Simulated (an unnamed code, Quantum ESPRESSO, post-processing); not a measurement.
# Thickness dependence of 1T-HfTe2, part 3 of 8

Aim: screening, gap and ionisation potential of 1T-HfTe2 against the number of layers.

Quantum ESPRESSO 7.5; plane-wave DFT, PBEsol, GBRV ultrasoft pseudopotentials; geometry by the unnamed code with PAW datasets.

So far. Step 3 (Ground state, 1 layer: no field): The run needed 13 iterations to bring the estimated error under 1e-09 Ry; the largest force on any atom, held or free, is 0.33 eV/Å. Step 5 (Self-consistent run, 1 layer: field 0.1 V/Å): By band count these two levels touch or overlap: there is no gap, and they are no band edges.

### Step 6. Electrostatic potential, 1 layer

File n1.f1.pot.in:

```
&inputpp
  prefix = 'n1.f1'
  outdir = './out'
  filplot = 'n1.f1.pot.dat'
  plot_num = 11
/
```

The run is started by

```console
> OMP_NUM_THREADS=1 mpirun -n 4 pp.x -in n1.f1.pot.in > n1.f1.pot.out
```

This step gave:

| Quantity | Value |
| --- | --- |
| slope of the potential above | 0.1001 eV/Å |
| upper vacuum line continued to the top atoms, over the Fermi level | 4.693 eV |
| slope of the potential below | 0.09993 eV/Å |
| lower vacuum line continued to the bottom atoms, over the Fermi level | 4.945 eV |

The slope in the vacuum is 0.100 eV/Å for an applied 0.10 V/Å, as it should be.

### Step 7. Band structure, 1 layer: no field

The density is frozen and the levels are solved along a path.

File n1.f0.bands.in:

```
&control
  prefix = 'n1.f0.bands'
  outdir = './out'
  pseudo_dir = './pseudo'
  calculation = 'bands'
  tefield = .true.
  dipfield = .true.
/
&system
  ibrav = 0
  nat = 3
  ntyp = 2
  ecutwfc = 40
  ecutrho = 200
  occupations = 'smearing'
  smearing = 'fd'
  degauss = 0.004
  edir = 3
  emaxpos = 0.97
  eopreg = 0.04
  eamp = 0.0
  nbnd = 16
/
&electrons
  conv_thr = 1e-07
  mixing_beta = 0.4
  electron_maxstep = 120
  mixing_mode = 'local-TF'
/
ATOMIC_SPECIES
  Te  127.6000  te_pbesol_v1.uspp.F.UPF
  Hf  178.4900  hf_pbesol_v1.uspp.F.UPF
CELL_PARAMETERS angstrom
  3.97022476308655 0.00000000000000 0.00000000000000
  -1.98511238154328 3.43831550356701 0.00000000000000
  0.00000000000000 0.00000000000000 20.79314732990000
ATOMIC_POSITIONS crystal
  Te  0.666666666667 0.333333333333 0.414545625205
  Hf  -0.000000000000 0.000000000000 0.499999999034
  Te  0.333333333333 0.666666666667 0.585454375761
K_POINTS crystal_b
4
  0.0000000000 0.0000000000 0.0000000000 12
  0.5000000000 0.0000000000 0.0000000000 12
  0.3333333333 0.3333333333 0.0000000000 12
  0.0000000000 0.0000000000 0.0000000000 1
```

The run is started by

```console
> cp -r out/n1.f0.save out/n1.f0.bands.save
> cp out/n1.f0.xml out/n1.f0.bands.xml
> OMP_NUM_THREADS=1 mpirun -n 4 pw.x -nk 4 -in n1.f0.bands.in > n1.f0.bands.out
```

The program printed:

```text
[banner, memory and clock lines left out]
Program PWSCF v.7.5 starts

          URL

     Presently no symmetry can be used with electric field

     Atomic positions and unit cell read from directory:
     ./out/n1.f0.bands.save/

     G-vector sticks info

     bravais-lattice index     =            0
     lattice parameter (alat)  =       7.5026  a.u.
     unit-cell volume          =    1915.4801 (a.u.)^3
     number of atoms/cell      =            3
     number of atomic types    =            2
     number of electrons       =        24.00
     number of Kohn-Sham states=           16
     kinetic-energy cutoff     =      40.0000  Ry
     charge density cutoff     =     200.0000  Ry
     Exchange-correlation= SLA  PW   PSX  PSC
                           (   1   4  10   8   0   0   0)

     celldm(1)=   7.502637  celldm(2)=   0.000000  celldm(3)=   0.000000
     celldm(4)=   0.000000  celldm(5)=   0.000000  celldm(6)=   0.000000

     crystal axes: (cart. coord. in units of alat)
               a(1) = (   1.000000   0.000000   0.000000 )
               a(2) = (  -0.500000   0.866025   0.000000 )
               a(3) = (   0.000000   0.000000   5.237272 )

     reciprocal axes: (cart. coord. in units 2 pi/alat)
               b(1) = (  1.000000  0.577350 -0.000000 )
               b(2) = (  0.000000  1.154701  0.000000 )
               b(3) = (  0.000000 -0.000000  0.190939 )

     PseudoPot. # 1 for Te read from file:
     ./pseudo/te_pbesol_v1.uspp.F.UPF
     Pseudo is Ultrasoft + core correction, Zval =  6.0
     Generated by new atomic code, or converted to UPF format
     Using radial grid of  891 points,  5 beta functions with:
                l(1) =   0
                l(2) =   0
                l(3) =   1
                l(4) =   1
                l(5) =   2
     Q(r) pseudized with  6 coefficients,  rinner =    1.800   1.800   1.800
                                                       1.800   1.800

     PseudoPot. # 2 for Hf read from file:
     ./pseudo/hf_pbesol_v1.uspp.F.UPF
     Pseudo is Ultrasoft + core correction, Zval = 12.0
     Generated by new atomic code, or converted to UPF format
     Using radial grid of  921 points,  8 beta functions with:
                l(1) =   0
                l(2) =   0
                l(3) =   0
                l(4) =   1
                l(5) =   1
                l(6) =   2
                l(7) =   2
                l(8) =   3
     Q(r) pseudized with  6 coefficients,  rinner =    1.200   1.200   1.200
                                                       1.200   1.200   1.200
                                                       1.200

     atomic species   valence    mass     pseudopotential
     Te                6.00   127.60000     Te( 1.00)
     Hf               12.00   178.49000     Hf( 1.00)

     No symmetry found

   Cartesian axes

     site n.     atom                  positions (alat units)
         1        Te     tau(   1) = (   0.5000000   0.2886751   2.1710882  )
         2        Hf     tau(   2) = (   0.0000000   0.0000000   2.6186360  )
         3        Te     tau(   3) = (  -0.0000000   0.5773503   3.0661839  )

     number of k points=    37  Fermi-Dirac smearing, width (Ry)=  0.0040
                       cart. coord. in units 2pi/alat
        k(    1) = (   0.0000000   0.0000000   0.0000000), wk =   0.0540541
        k(    2) = (   0.0416667   0.0240563   0.0000000), wk =   0.0540541
        k(    3) = (   0.0833333   0.0481125   0.0000000), wk =   0.0540541
        k(    4) = (   0.1250000   0.0721688   0.0000000), wk =   0.0540541
        k(    5) = (   0.1666667   0.0962250   0.0000000), wk =   0.0540541
        k(    6) = (   0.2083333   0.1202813   0.0000000), wk =   0.0540541
        k(    7) = (   0.2500000   0.1443376   0.0000000), wk =   0.0540541
        k(    8) = (   0.2916667   0.1683938   0.0000000), wk =   0.0540541
        k(    9) = (   0.3333333   0.1924501   0.0000000), wk =   0.0540541
        k(   10) = (   0.3750000   0.2165064   0.0000000), wk =   0.0540541
        k(   11) = (   0.4166667   0.2405626   0.0000000), wk =   0.0540541
        k(   12) = (   0.4583333   0.2646189   0.0000000), wk =   0.0540541
        k(   13) = (   0.5000000   0.2886751   0.0000000), wk =   0.0540541
        k(   14) = (   0.4861111   0.3127314   0.0000000), wk =   0.0540541
        k(   15) = (   0.4722222   0.3367877   0.0000000), wk =   0.0540541
        k(   16) = (   0.4583333   0.3608439   0.0000000), wk =   0.0540541
        k(   17) = (   0.4444444   0.3849002   0.0000000), wk =   0.0540541
        k(   18) = (   0.4305556   0.4089564   0.0000000), wk =   0.0540541
        k(   19) = (   0.4166667   0.4330127   0.0000000), wk =   0.0540541
        k(   20) = (   0.4027778   0.4570690   0.0000000), wk =   0.0540541
        k(   21) = (   0.3888889   0.4811252   0.0000000), wk =   0.0540541
        k(   22) = (   0.3750000   0.5051815   0.0000000), wk =   0.0540541
        k(   23) = (   0.3611111   0.5292377   0.0000000), wk =   0.0540541
        k(   24) = (   0.3472222   0.5532940   0.0000000), wk =   0.0540541
        k(   25) = (   0.3333333   0.5773503   0.0000000), wk =   0.0540541
        k(   26) = (   0.3055556   0.5292377   0.0000000), wk =   0.0540541
        k(   27) = (   0.2777778   0.4811252   0.0000000), wk =   0.0540541
        k(   28) = (   0.2500000   0.4330127   0.0000000), wk =   0.0540541
        k(   29) = (   0.2222222   0.3849002   0.0000000), wk =   0.0540541
        k(   30) = (   0.1944444   0.3367877   0.0000000), wk =   0.0540541
        k(   31) = (   0.1666667   0.2886751   0.0000000), wk =   0.0540541
        k(   32) = (   0.1388889   0.2405626   0.0000000), wk =   0.0540541
        k(   33) = (   0.1111111   0.1924501   0.0000000), wk =   0.0540541
        k(   34) = (   0.0833333   0.1443376   0.0000000), wk =   0.0540541
        k(   35) = (   0.0555556   0.0962250   0.0000000), wk =   0.0540541
        k(   36) = (   0.0277778   0.0481125   0.0000000), wk =   0.0540541
        k(   37) = (   0.0000000   0.0000000   0.0000000), wk =   0.0540541

     Dense  grid:    91437 G-vectors     FFT dimensions: (  36,  36, 180)

     Smooth grid:    65331 G-vectors     FFT dimensions: (  32,  32, 160)

     Check: negative core charge=   -0.000009

     The potential is recalculated from file :
     ./out/n1.f0.bands.save/charge-density

     negative rho (up, down):  1.118E-01 0.000E+00

     Adding external electric field

     Computed dipole along edir(3) :
        Dipole                0.0000 Ry au,          0.0000 Debye
        Dipole field          0.0000 Ry au,

        Potential amp.       -0.0000 Ry
        Total length         37.7216 bohr

     Starting wfcs are   21 randomized atomic wfcs

     Band Structure Calculation
     Davidson diagonalization with overlap

     ethr =  4.17E-10,  avg # of iterations = 44.0

     End of band structure calculation

          k = 0.0000 0.0000 0.0000 (  8185 PWs)   bands (ev):

   -63.7240 -32.3055 -32.3043 -32.3043 -12.7219 -11.7541  -5.2562  -2.7955
    -2.7955  -2.2104  -0.4448  -0.4448   0.1509   0.1509   0.2034   2.7504

          k = 0.0417 0.0241 0.0000 (  8219 PWs)   bands (ev):

   -63.7239 -32.3056 -32.3053 -32.3047 -12.7043 -11.7477  -5.2352  -2.9024
    -2.7900  -2.1271  -0.7218  -0.5720   0.1571   0.2788   0.3576   2.8001

          k = 0.0833 0.0481 0.0000 (  8231 PWs)   bands (ev):

   -63.7239 -32.3090 -32.3055 -32.3045 -12.6519 -11.7287  -5.1730  -3.1240
    -2.7748  -1.9793  -1.2359  -0.8119   0.1080   0.5193   0.6012   2.7960

          k = 0.1250 0.0722 0.0000 (  8229 PWs)   bands (ev):

   -63.7237 -32.3143 -32.3068 -32.3034 -12.5666 -11.6982  -5.0729  -3.3727
    -2.7539  -1.8869  -1.7831  -1.0602   0.0234   0.7640   0.8036   2.5360

          k = 0.1667 0.0962 0.0000 (  8223 PWs)   bands (ev):

   -63.7236 -32.3212 -32.3084 -32.3019 -12.4513 -11.6574  -4.9416  -3.6187
    -2.7340  -2.4032  -1.7911  -1.2870  -0.0965   0.9744   0.9793   2.3736

          k = 0.2083 0.1203 0.0000 (  8223 PWs)   bands (ev):

   -63.7234 -32.3291 -32.3103 -32.3002 -12.3105 -11.6085  -4.7953  -3.8483
    -2.9520  -2.7237  -1.8104  -1.4775  -0.2445   1.1272   1.1526   2.3493

          k = 0.2500 0.1443 0.0000 (  8219 PWs)   bands (ev):

   -63.7232 -32.3377 -32.3123 -32.2985 -12.1508 -11.5537  -4.6798  -4.0475
    -3.4165  -2.7314  -1.9051  -1.6232  -0.3987   1.2719   1.2856   2.4626

          k = 0.2917 0.1684 0.0000 (  8207 PWs)   bands (ev):

   -63.7230 -32.3461 -32.3143 -32.2967 -11.9811 -11.4954  -4.7209  -4.1777
    -3.6974  -2.7607  -2.0602  -1.7217  -0.5340   1.3895   1.4170   2.6824

          k = 0.3333 0.1925 0.0000 (  8183 PWs)   bands (ev):

   -63.7228 -32.3540 -32.3161 -32.2950 -11.8140 -11.4356  -4.9724  -4.2659
    -3.7117  -2.8067  -2.2446  -1.7798  -0.6378   1.4769   1.5617   2.9555

          k = 0.3750 0.2165 0.0000 (  8181 PWs)   bands (ev):

   -63.7226 -32.3607 -32.3178 -32.2936 -11.6663 -11.3747  -5.2801  -4.3502
    -3.5831  -2.8582  -2.4184  -1.8096  -0.7110   1.5540   1.6877   2.9027

          k = 0.4167 0.2406 0.0000 (  8181 PWs)   bands (ev):

   -63.7225 -32.3659 -32.3190 -32.2926 -11.5563 -11.3143  -5.5425  -4.4089
    -3.4510  -2.9035  -2.5440  -1.8232  -0.7591   1.6188   1.7517   2.6905

          k = 0.4583 0.2646 0.0000 (  8151 PWs)   bands (ev):

   -63.7224 -32.3691 -32.3197 -32.2918 -11.4936 -11.2645  -5.7150  -4.4407
    -3.3728  -2.9339  -2.6039  -1.8286  -0.7867   1.6635   1.7339   2.6380

          k = 0.5000 0.2887 0.0000 (  8170 PWs)   bands (ev):

   -63.7224 -32.3702 -32.3200 -32.2916 -11.4739 -11.2446  -5.7750  -4.4505
    -3.3505  -2.9446  -2.6173  -1.8300  -0.7957   1.6795   1.7099   2.6510

          k = 0.4861 0.3127 0.0000 (  8150 PWs)   bands (ev):

   -63.7224 -32.3700 -32.3203 -32.2915 -11.4708 -11.2441  -5.7673  -4.4489
    -3.3476  -2.9574  -2.6151  -1.9094  -0.7308   1.6756   1.7088   2.6625

          k = 0.4722 0.3368 0.0000 (  8154 PWs)   bands (ev):

   -63.7224 -32.3695 -32.3213 -32.2915 -11.4614 -11.2427  -5.7445  -4.4445
    -3.3396  -2.9922  -2.6119  -2.1032  -0.5788   1.6653   1.7031   2.6975

          k = 0.4583 0.3608 0.0000 (  8146 PWs)   bands (ev):

   -63.7224 -32.3687 -32.3228 -32.2913 -11.4462 -11.2405  -5.7067  -4.4375
    -3.3290  -3.0408  -2.6142  -2.3481  -0.3975   1.6522   1.6869   2.7562

          k = 0.4444 0.3849 0.0000 (  8146 PWs)   bands (ev):

   -63.7223 -32.3676 -32.3248 -32.2912 -11.4258 -11.2376  -5.6544  -4.4286
    -3.3230  -3.0955  -2.6272  -2.6046  -0.2142   1.6394   1.6552   2.8358

          k = 0.4306 0.4090 0.0000 (  8150 PWs)   bands (ev):

   -63.7223 -32.3663 -32.3274 -32.2910 -11.4011 -11.2343  -5.5884  -4.4188
    -3.3422  -3.1500  -2.8364  -2.6531  -0.0387   1.6056   1.6272   2.7823

          k = 0.4167 0.4330 0.0000 (  8154 PWs)   bands (ev):

   -63.7223 -32.3646 -32.3303 -32.2908 -11.3731 -11.2310  -5.5095  -4.4092
    -3.4364  -3.1997  -2.9850  -2.6917   0.1269   1.5399   1.6123   2.6852

          k = 0.4028 0.4571 0.0000 (  8162 PWs)   bands (ev):

   -63.7223 -32.3627 -32.3335 -32.2906 -11.3432 -11.2279  -5.4193  -4.4009
    -3.6227  -3.2410  -3.0276  -2.7405   0.2828   1.4627   1.5883   2.6299

          k = 0.3889 0.4811 0.0000 (  8164 PWs)   bands (ev):

   -63.7223 -32.3606 -32.3370 -32.2904 -11.3132 -11.2255  -5.3203  -4.3952
    -3.8417  -3.2714  -3.0191  -2.7953   0.4287   1.3812   1.5500   2.6227

          k = 0.3750 0.5052 0.0000 (  8152 PWs)   bands (ev):

   -63.7222 -32.3582 -32.3404 -32.2902 -11.2848 -11.2242  -5.2166  -4.3926
    -4.0528  -3.2902  -2.9955  -2.8507   0.5616   1.3055   1.4966   2.6632

          k = 0.3611 0.5292 0.0000 (  8154 PWs)   bands (ev):

   -63.7222 -32.3557 -32.3439 -32.2901 -11.2602 -11.2244  -5.1165  -4.3935
    -4.2338  -3.2988  -2.9709  -2.8999   0.6726   1.2513   1.4317   2.7449

          k = 0.3472 0.5533 0.0000 (  8180 PWs)   bands (ev):

   -63.7222 -32.3531 -32.3472 -32.2900 -11.2415 -11.2265  -5.0374  -4.3974
    -4.3610  -3.3005  -2.9529  -2.9347   0.7440   1.2410   1.3608   2.8593

          k = 0.3333 0.5774 0.0000 (  8190 PWs)   bands (ev):

   -63.7222 -32.3503 -32.3503 -32.2900 -11.2310 -11.2310  -5.0069  -4.4036
    -4.4036  -3.3002  -2.9469  -2.9469   0.7652   1.2882   1.2882   2.9979

          k = 0.3056 0.5292 0.0000 (  8150 PWs)   bands (ev):

   -63.7222 -32.3550 -32.3444 -32.2901 -11.2481 -11.2424  -5.0767  -4.4177
    -4.2418  -3.2994  -2.9856  -2.8883   0.7311   1.1489   1.4741   2.6885

          k = 0.2778 0.4811 0.0000 (  8146 PWs)   bands (ev):

   -63.7223 -32.3576 -32.3384 -32.2907 -11.3062 -11.2775  -5.1259  -4.4249
    -3.9449  -3.2705  -3.1025  -2.7405   0.6906   1.0237   1.6271   2.4569

          k = 0.2500 0.4330 0.0000 (  8148 PWs)   bands (ev):

   -63.7224 -32.3576 -32.3326 -32.2916 -11.4244 -11.3196  -5.0627  -4.4131
    -3.6215  -3.2866  -3.1803  -2.5398   0.6315   0.9145   1.6852   2.3633

          k = 0.2222 0.3849 0.0000 (  8181 PWs)   bands (ev):

   -63.7226 -32.3550 -32.3271 -32.2931 -11.5883 -11.3728  -4.8892  -4.3698
    -3.5011  -3.3119  -3.0189  -2.3123   0.5154   0.8224   1.7368   2.3050

          k = 0.1944 0.3368 0.0000 (  8189 PWs)   bands (ev):

   -63.7228 -32.3498 -32.3220 -32.2948 -11.7818 -11.4345  -4.6653  -4.2847
    -3.6695  -3.0457  -2.7902  -2.0815   0.3698   0.7535   1.7807   2.2514

          k = 0.1667 0.2887 0.0000 (  8199 PWs)   bands (ev):

   -63.7230 -32.3426 -32.3174 -32.2967 -11.9867 -11.5007  -4.5604  -4.1519
    -3.6183  -2.8446  -2.5058  -1.8741   0.2489   0.7175   1.6795   2.3323

          k = 0.1389 0.2406 0.0000 (  8213 PWs)   bands (ev):

   -63.7232 -32.3342 -32.3135 -32.2988 -12.1862 -11.5667  -4.6674  -3.9703
    -3.2669  -2.7079  -2.1863  -1.7148   0.1789   0.7167   1.4669   2.5278

          k = 0.1111 0.1925 0.0000 (  8227 PWs)   bands (ev):

   -63.7235 -32.3253 -32.3102 -32.3009 -12.3663 -11.6280  -4.8458  -3.7434
    -2.8686  -2.5194  -1.9007  -1.5764   0.1549   0.7198   1.2261   2.5621

          k = 0.0833 0.1443 0.0000 (  8223 PWs)   bands (ev):

   -63.7237 -32.3171 -32.3077 -32.3027 -12.5165 -11.6804  -5.0144  -3.4804
    -2.7681  -2.0044  -1.8322  -1.3015   0.1570   0.6574   0.9786   2.5492

          k = 0.0556 0.0962 0.0000 (  8197 PWs)   bands (ev):

   -63.7238 -32.3103 -32.3058 -32.3041 -12.6289 -11.7205  -5.1458  -3.1980
    -2.7724  -1.9365  -1.3818  -0.9442   0.1672   0.4954   0.7137   2.7446

          k = 0.0278 0.0481 0.0000 (  8227 PWs)   bands (ev):

   -63.7239 -32.3060 -32.3052 -32.3048 -12.6984 -11.7456  -5.2282  -2.9324
    -2.7884  -2.1049  -0.7885  -0.6140   0.1743   0.2813   0.4091   2.8155

          k = 0.0000 0.0000 0.0000 (  8185 PWs)   bands (ev):

   -63.7240 -32.3055 -32.3043 -32.3043 -12.7219 -11.7541  -5.2562  -2.7955
    -2.7955  -2.2104  -0.4448  -0.4448   0.1509   0.1509   0.2034   2.7504

     XML data file, pseudopotentials, collected wavefunctions

```

Numbers from this step:

| Item | Value |
| --- | --- |
| dipole along the normal | 0 e·Å |
| valence top, on the run's zero | -0.4448 eV |
| conduction bottom, on the run's zero | -0.7957 eV |

Band numbers count within the set of bands kept for display. Electronic bands along the path, in eV, zero at the Fermi level; # counts the bands kept:

| point | #3 | #4 | #5 | #6 | #7 | #8 | #9 | #10 |
| --- | --- | --- | --- | --- | --- | --- | --- | --- |
| Γ | -2.01 | -1.42 | 0.34 | 0.34 | 0.94 | 0.94 | 0.99 | 3.54 |
| halfway | -2.63 | -1.95 | -1.12 | -0.84 | 0.39 | 2.06 | 2.07 | 3.25 |
| M | -2.56 | -2.16 | -1.83 | -1.04 | -0.01 | 2.47 | 2.50 | 3.44 |
| halfway | -2.65 | -2.41 | -2.20 | -1.91 | 0.91 | 2.33 | 2.40 | 3.47 |
| K | -3.62 | -2.51 | -2.16 | -2.16 | 1.55 | 2.07 | 2.07 | 3.78 |
| halfway | -2.83 | -2.06 | -1.72 | -1.09 | 1.03 | 1.50 | 2.47 | 3.12 |
| Γ | -2.01 | -1.42 | 0.34 | 0.34 | 0.94 | 0.94 | 0.99 | 3.54 |

The electronic bands as a text plot (rows in eV, shown from -5.0 to 3.0 only):

```
    2.9 |                                         **
    2.5 |               *************       **********
    2.2 |         *******          *********          **
    1.9 |      ***                      * ******        ****
    1.5 |   ***                        ***********************
    1.2 | ***                       ***         ******      ****
    0.9 |******                   **                  ***********
    0.5 |      *****            **
    0.2 |***        *****     **                              ***
   -0.1 |   ***          *****                              ****
   -0.5 |   *  **                                         ****
   -0.8 |        *****                                ****
   -1.1 |   *******************                   ****  ******
   -1.5 |***   **     ***      **               **    **      ***
   -1.8 |    *********   ************       ****    ******
   -2.1 |****    *    **********************    ******  *********
   -2.5 |   ***   **       ***********************    **    **
   -2.8 |      **   *******        **         ********  ****
   -3.1 |        ***                 **     **        **
   -3.5 |           *******      *********************
   -3.8 |         ****     ******                 ******
   -4.2 |    *****    **                ****  ****      ****
   -4.5 |****           *           ****    **              *****
   -4.8 |                ***********
         Γ                   M           K                      Γ
```

By band count these two levels touch or overlap: there is no gap, and they are no band edges.

### Step 8. Polarisability from the dipole between 0 and 0.1 V/A, 1 layer

This step gave:

```
change of slope in the vacuum : 0.09999 eV/Å
polarisability a cell         : 6.602 Å³
sheet polarisability 4πα/A    : 6.078 Å
```

Change of the potential energy, second field less first against z:

| z (Å) | change of the potential energy, second field less first (eV) |
| --- | --- |
| 0 | -0.368 |
| 1 | -0.635 |
| 2 | -0.535 |
| 3 | -0.435 |
| 4 | -0.335 |
| 5 | -0.236 |
| 6 | -0.138 |
| 7 | -0.0529 |
| 8 | -0.0120 |
| 9 | -0.00464 |
| 10 | -0.00326 |
| 11 | 0.00410 |
| 12 | 0.00476 |
| 13 | 0.0154 |
| 14 | 0.0681 |
| 15 | 0.158 |
| 16 | 0.257 |
| 17 | 0.357 |
| 18 | 0.457 |
| 19 | 0.557 |
| 20 | 0.657 |

[end of part 3 of 8]

[Logs are printed without paths, hosts, clocks, repeated set-up lines and the standing remarks that a program may print on its own settings, such as how far it seeks lower states.]

[Hosts, paths, dates, database ids (printed as entryN), source tags and the programs' standing remarks are cut or masked in the printed files.]

[Maps of the electrostatic potential energy from the unnamed code leave out the sawtooth potential of an applied field or a dipole correction, so their vacuum need not be flat; planar profiles and work functions include it.]
